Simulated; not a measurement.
Entries from a set of simulations; values are calculated unless marked as measured.

```json
{"subject": "1T-VClI bilayer (like faces together) in a perpendicular field", "lattice_ang": [[3.84, 0.0, 0.0], [-1.92, 3.3256, 0.0], [0.0, 0.0, 26.6862]], "atoms": [["I", 0.6667, 0.3333, 0.3373], ["V", 0.0, 1.0, 0.4006], ["Cl", 0.3333, 0.6667, 0.4462], ["I", 1.0, 0.0, 0.6627], ["V", 0.3333, 0.6667, 0.5994], ["Cl", 0.6667, 0.3333, 0.5538]], "method": "plane-wave DFT, PBE-D3(BJ), built-in PAW (and 1 further level or step)", "program": "unnamed code", "settings_of_one_run": "cutoff 420 eV, 12×12×1 k-mesh, smearing width 0.05 eV, collinear spin, 2 layers, stack 1T-VClI bilayer (like faces together), starting moments -0.03 2.47 0 0.03 -2.47 -0 μB", "cost": "9 runs, 4.4 min in all on 4 threads of AMD EPYC 9R45, shared host (the runs of this entry)", "notes": "The run is spin-polarised, with a total moment of 0.00 μB a cell (absolute 6.29). The program’s warnings: stability check not made and xc potential rough in thin density. Semilocal functionals give gaps that are too small, and excitons are not included. Spin-orbit coupling is left out, which matters for the bands of elements this heavy.", "results": {"gap_without_field": "1.13 eV", "ionisation_energy_upper_face": "4.20 eV", "electron_affinity_upper_face": "3.06 eV", "step_between_the_vacuum_levels": "0.0332 eV", "equivalent_conductor_thickness_atoms_held": "9.19 Å"}}
```

[Logs are printed without paths, hosts, clocks, repeated set-up lines and the standing remarks that a program may print on its own settings, such as how far it seeks lower states.]

[Hosts, paths, dates, database ids (printed as entryN), source tags and the programs' standing remarks are cut or masked in the printed files.]

[Maps of the electrostatic potential energy from the program leave out the sawtooth potential of an applied field or a dipole correction, so their vacuum need not be flat; planar profiles and work functions include it.]
